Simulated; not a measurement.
# The Ti2NCl2 MXene monolayer under a gate, part 3 of 3

Wanted: Fermi level and gate voltage of the Ti2NCl2 MXene monolayer as it is charged.

Plane-wave DFT, PBE-D3(BJ), built-in PAW.

So far. Step 7 (Gated layer, added electrons -8×10¹³ per cm², start …): Against the uncharged case this takes -5.61 V.

## (8) Gated layer, added electrons 15×10¹³ per cm²

input.yaml reads:

```yaml
crystal:
  lattice:
    - [3.2006840788, 0.0, 0.0]
    - [-1.6003420394, 2.7718737218, 0.0]
    - [0.0, 0.0, 41.2908109009]
  atoms:
    - { symbol: Cl, position: [0.3333333333, 0.6666666667, 0.4347214213] }
    - { symbol: Ti, position: [0.6666666667, 0.3333333333, 0.4753839622] }
    - { symbol: "N", position: [0.0, 0.0, 0.5] }
    - { symbol: Ti, position: [0.3333333333, 0.6666666667, 0.5246160378] }
    - { symbol: Cl, position: [0.6666666667, 0.3333333333, 0.5652785787] }
  periodic: [true, true, false]
  symmetry: { detect: true }
total_charge: -0.133078
kpoints:
  mp_grid: { grid: [42, 42, 1] }
  band_path:
    path: [[0, 0, 0], [0.5, 0, 0], [0.33333333, 0.33333333, 0], [0, 0, 0]]
    npoints: 16
hamiltonian:
  xc: pbe
  dispersion: d3bj
scf:
  occupations: { method: fermi_dirac, width: 0.05 }
  convergence: { dr2_threshold: 1.0e-10 }
output:
  forces: true
  eigenvalues: true
  dos: { projected: true, e_range: [-3, 3], de: 0.01 }
  write_potential: true
  write_density: true
  volumetric_format: npy
  elf: true
external_charges:
  - { charge: 0, barrier: 10, axis: 3, height: 26.341, sigma: 0.25 }
  - { charge: 0.133078, axis: 3, height: 27.841, sigma: 0.42 }
```

On the command line:

```bash
> dft run input.yaml --threads 4 --pin off --max-ram 12288MiB --backend cpu --events-out ev --progress --plain --runs-dir out
```

Numbers of over 12 decimals in the logs are rounded to 6 here.

The log of the run:

```text
[...]
Crystal: 5 atoms, lattice volume = 366.328 Å³
Basis set: ecut = 420 eV, 7265 PW (Γ), exchange–correlation on 48×48×576 points (8 copies of the dense FFT grid, shifted against one another)
Bands: 27, of which v1, the nominal top of the filled ones, is band 22 counted from 1 (21 counted from 0)
Symmetry: 6 space group operations
k-points: 169 of 1764 (time reversal used)
[...]
--- Band table (eV; the first three rows and the last of 169) ---
  k-point 0: bands = [... 18 lower, -2.3124, -2.3124, 0.0104, 0.0104, 1.1172, 1.9237, 2.0944, 2.0944, ... 1 higher]
  k-point 1: bands = [... 18 lower, -2.3492, -2.3235, 0.0038, 0.0219, 1.1172, 1.8951, 2.0959, 2.1286, ... 1 higher]
  k-point 2: bands = [... 18 lower, -2.4556, -2.3559, -0.0171, 0.0556, 1.1169, 1.8356, 2.1004, 2.2029, ... 1 higher]
  k-point 168: bands = [... 18 lower, -4.5019, -3.8389, 0.6501, 0.6859, 0.7021, 2.5239, 2.5640, 2.5656, ... 1 higher]
[key lines of the parts left out:]
SCF converged after 13 iterations
Free energy (F): -7552.099067 eV
Fermi energy:    0.804438 eV
```

It took 85 s on 4 threads of Arm Neoverse V1, shared host; peak memory 1.5 GiB; 5.6 min of CPU time.

Running mean over a fixed 2.7 Å (it still follows the layers) of the planar mean; beyond a gate it holds the 10 eV model barrier. Table of electron's electrostatic potential energy less the Fermi level by z:

z (Å), electron's electrostatic potential energy less the Fermi level (eV) and a bar from the least value:
```
        4        4.2 #############################
        5        4.2 #############################
        6        4.2 #############################
        7        4.2 #############################
        8        4.2 #############################
        9        4.2 #############################
       10        4.2 #############################
       11        4.2 #############################
       12        4.2 #############################
       13        4.2 #############################
       14        4.2 #############################
       15        4.2 #############################
       16        3.5 ###########################
       17       -1.0 ###################
       18       -5.0 ###########
       19       -8.9 ###
       20       -9.9 #
       21      -10.6 
       22       -9.4 ##
       23       -7.1 #######
       24       -3.4 ##############
       25        0.1 #####################
       26        2.8 ##########################
       27        4.1 ############################
       28        4.9 ##############################
       29        4.2 #############################
       30        4.1 #############################
       31        4.1 #############################
       32        4.1 #############################
       33        4.1 #############################
       34        4.1 #############################
       35        4.1 #############################
       36        4.1 #############################
       37        4.1 #############################
```

Against the uncharged case this takes +10.10 V.

## (9) Gated layer, added electrons -15×10¹³ per cm²

input.yaml: that of step 8 with these lines changed.

```diff
@@ -13,3 +13,3 @@
   symmetry: { detect: true }
-total_charge: -0.133078
+total_charge: 0.133078
 kpoints:
@@ -35,2 +35,2 @@
   - { charge: 0, barrier: 10, axis: 3, height: 26.341, sigma: 0.25 }
-  - { charge: 0.133078, axis: 3, height: 27.841, sigma: 0.42 }
+  - { charge: -0.133078, axis: 3, height: 27.841, sigma: 0.42 }
```

The log of the run:

```text
[...]
Crystal: 5 atoms, lattice volume = 366.328 Å³
Basis set: ecut = 420 eV, 7265 PW (Γ), exchange–correlation on 48×48×576 points (8 copies of the dense FFT grid, shifted against one another)
Bands: 27, of which v1, the nominal top of the filled ones, is band 21 counted from 1 (20 counted from 0)
Symmetry: 6 space group operations
k-points: 169 of 1764 (time reversal used)
[...]
k-point 0: bands = [... 17 lower, -12.8534, -12.0863, -12.0863, -10.2538, -10.2538, -9.0704, -8.2569, -8.0889, ... 2 higher]
  k-point 1: bands = [... 17 lower, -12.8593, -12.1242, -12.0988, -10.2578, -10.2410, -9.0703, -8.2768, -8.0875, ... 2 higher]
  k-point 2: bands = [... 17 lower, -12.8768, -12.2331, -12.1346, -10.2721, -10.2038, -9.0701, -8.3175, -8.0834, ... 2 higher]
  k-point 168: bands = [... 17 lower, -14.6005, -14.1825, -13.9916, -9.5618, -9.5107, -9.4647, -7.6757, -7.6713, ... 2 higher]
[key lines of the parts left out:]
SCF converged after 13 iterations
Free energy (F): -7550.949553 eV
Fermi energy:    -9.564968 eV
```

Run time: 85 s. Hardware: 4 threads; peak memory 1.5 GiB; 5.6 min of CPU time.

The density of states has structure finer than the step of the table below, so its rows give means over 0.2 eV, whole bins alone (the curve runs from -3 to 1.3 eV). Peaks (eV: height): -1.09: 2.89, -0.32: 2.52, 0.50: 9.99, 1.14: 7.74, 1.23: 8.25.

Density of states against energy, zero at the Fermi level; means over each step:

```csv
energy (eV),density of states (states/eV a cell)
-2.8,0.605
-2.6,0.423
-2.4,0
-2.2,0
-2.0,0.808
-1.8,1.06
-1.6,1.20
-1.4,1.39
-1.2,1.83
-1.0,1.73
-0.8,1.25
-0.6,0.783
-0.4,1.38
-0.2,2.05
0.0,1.63
0.2,1.42
0.4,1.63
0.6,3.20
0.8,2.26
1.0,2.54
1.2,6.05
```

Against the uncharged case this takes -10.59 V.

## (10) The series together

This step: plane-wave DFT, PBE-D3(BJ), built-in PAW; charging by gates.

The potential behind each gate is read from every run and counted from the uncharged case.

Voltage on the gate against the layer's Fermi level, from the uncharged case. The gate voltage by added electrons:

```csv
added electrons (10¹³ per cm²),gate voltage (V)
-15.0,-10.6
-8.0,-5.61
-3.0,-2.09
0.0,0
3.0,2.08
8.0,5.48
15.0,10.1
```

Charge step over voltage step between neighbouring densities. Total capacitance against added electrons:

```csv
added electrons (10¹³ per cm²),total capacitance (µF/cm²)
-11.50,2.25
-5.50,2.28
-1.50,2.30
1.50,2.32
5.50,2.35
11.50,2.43
```

Work function of the face away from the gate. Work function of the far face against added electrons:

```
added electrons (1e13 /cm²)  work function of the far face (eV)
                      -15.0                                4.30
                       -8.0                                4.29
                       -3.0                                4.28
                        0.0                                4.28
                        3.0                                4.27
                        8.0                                4.26
                       15.0                                4.25
```

By hand: 10¹³ electrons per cm² are 0.001 e/Å², which by Gauss's law end a field of 0.181 V/Å. At 15×10¹³ holes per cm² the field towards a gate is 2.714 V/Å, which over the 4.5 Å from the outer atoms would drop 12.21 V; the run needs 10.59 V.

## (11) A changed input

This step: plane-wave DFT, PBE-D3(BJ), built-in PAW.

A run with a changed input: it repeats the earlier run at 3 × 10¹³ added electrons per cm² with scf.eigensolver.kind to davidson and basis.precision to f64.

input.yaml, the sections that differ from step 9:

```yaml
total_charge: -0.026616
kpoints:
  mp_grid: { grid: [42, 42, 1] }
scf:
  occupations: { method: fermi_dirac, width: 0.05 }
  convergence: { dr2_threshold: 1.0e-10 }
  eigensolver: { kind: davidson }
output:
  forces: true
  eigenvalues: true
  write_potential: true
  write_density: true
  volumetric_format: npy
external_charges:
  - { charge: 0, barrier: 10, axis: 3, height: 26.341, sigma: 0.25 }
  - { charge: 0.026616, axis: 3, height: 27.841, sigma: 0.42 }
basis:
  precision: f64
# crystal, hamiltonian: as in step 9
```

The log of the run:

```text
[...]
Crystal: 5 atoms, lattice volume = 366.328 Å³
Basis set: ecut = 420 eV, 7265 PW (Γ), exchange–correlation on 48×48×576 points (8 copies of the dense FFT grid, shifted against one another)
Bands: 27, of which v1, the nominal top of the filled ones, is band 22 counted from 1 (21 counted from 0)
Symmetry: 6 space group operations
k-points: 169 of 1764 (time reversal used)
[...]
SCF iter  17: F=-7552.259500 eV  HF=-7552.259500 eV  |F-HF|=1.15e-10  |Δ(HF+E_count)|=  6.64e-11  Δρ=1.19e-7  dr2=6.88e-11  ethr=1.00e-12  ⟨swp⟩=2.1  Hψ=8303  notcnv=0
SCF 1 converged in 17 iterations: F = -7552.259500 eV  dr2 = 6.88e-11
  Residual-converged pass: ⟨swp⟩=9.9  Hψ=24892  notcnv=0  max |occ|·‖R‖ = 9.9e-9 eV (tolerance 1.0e-8 eV)  dr2=4.26e-11  dr2_onsite=1.61e-12  max |Δocc| = 3.4e-9
[...]
SCF converged after 17 iterations
Free energy (F): -7552.259500 eV
[...]
Internal energy: -7552.247055 eV  (E = F + TS)
E sigma→0 (E₀):  -7552.253278 eV
Entropy (-TS):   -0.012445 eV (-2.489 meV/atom)
Fermi energy:    -3.220046 eV
[...]
--- Forces (eV/Å), atoms and charges each counted from 1 ---
  atom   1  Cl     0.00000000     0.00000000    -0.00325864
  atom   2  Ti    -0.00000000    -0.00000000     0.03997738
  atom   3  N      0.00000000    -0.00000000     0.01685400
  atom   4  Ti    -0.00000000     0.00000000    -0.14442711
  atom   5  Cl     0.00000000    -0.00000000     0.08436946
  external charge   1     0.00000000     0.00000000     0.01370822
  external charge   2     0.00000000     0.00000000    -0.00722331
  max |Σ_I F_I| component, the external charges' with the atoms': 6.65e-10 eV/Å
--- Band table (eV; the first three rows and the last of 169) ---
  k-point 0: bands = [... 18 lower, -6.1988, -6.1988, -3.9725, -3.9725, -2.8227, -2.0219, -1.8577, -1.8577, ... 1 higher]
  k-point 1: bands = [... 18 lower, -6.2377, -6.2113, -3.9781, -3.9605, -2.8225, -2.0459, -1.8562, -1.8179, ... 1 higher]
  k-point 2: bands = [... 18 lower, -6.3505, -6.2476, -3.9965, -3.9257, -2.8222, -2.0932, -1.8518, -1.7331, ... 1 higher]
  k-point 168: bands = [... 18 lower, -8.4904, -7.7850, -3.2907, -3.2803, -3.2458, -1.4077, -1.4072, -1.3807, ... 1 higher]
```

Wall time 1.7 min (4 threads); peak memory 1.2 GiB.

Numbers from this step:

* energy at zero smearing: -7552.2533 eV
* potential beyond the upper barrier and gate, less the barrier, from the Fermi level: 2.167 eV

Force by atom:

```csv
atom,x (eV/Å),y (eV/Å),z (eV/Å),size
Cl1,0.000,0.000,-0.003,0.003
Ti2,0.000,0.000,0.040,0.040
N3,0.000,0.000,0.017,0.017
Ti4,0.000,0.000,-0.144,0.144
Cl5,0.000,0.000,0.084,0.084
```

| quantity | this run | earlier run | difference |
| --- | --- | --- | --- |
| potential beyond the upper barrier and gate, less the barrier, from the Fermi level (eV) | 2.167 | 2.167 | 0 |

Nothing in the table moves by 0.01 in its unit. The run took 17 SCF cycles against 13.

## (12) Summary of results

```yaml
gap_with_uncharged_gates: none
gate_voltage_at_15x1e13_holes_per_cm2: -10.59 V
gate_voltage_at_15x1e13_electrons_per_cm2: +10.10 V
total_capacitance_near_11p5x1e13_holes_per_cm2: 2.25 µF/cm²
```

What this shows: Putting 15×10¹³ holes per cm² on the layer takes -10.59 V on the gate; how far the Fermi level moves against the bands is taken for single layers without spin and with an even electron count alone. Plates 4.5 Å apart would give 1.97 µF/cm² in vacuum; the computed total runs from 2.3 to 2.43 µF/cm². A value over that of the plates means that the screening charge has its centre outside the outer atoms; a low density of states works the other way. Few carriers sample few k-points, so the slopes at the lowest densities depend on the mesh and on the temperature. The gates are charged sheets behind model barriers, not atoms. The first relaxation ran with spin and lost its moment, and the later runs have none; other magnetic states were not tried. The MXene's terminations sit over the metal atoms of its far layer; the site over carbon or nitrogen, which some compounds prefer, was not run.

[Logs are printed without paths, hosts, clocks, repeated set-up lines and the standing remarks that a program may print on its own settings, such as how far it seeks lower states.]

[Hosts, paths, dates, database ids (printed as entryN), source tags and the programs' standing remarks are cut or masked in the printed files.]

[Maps of the electrostatic potential energy from the program leave out the sawtooth potential of an applied field or a dipole correction, so their vacuum need not be flat; planar profiles and work functions include it.]
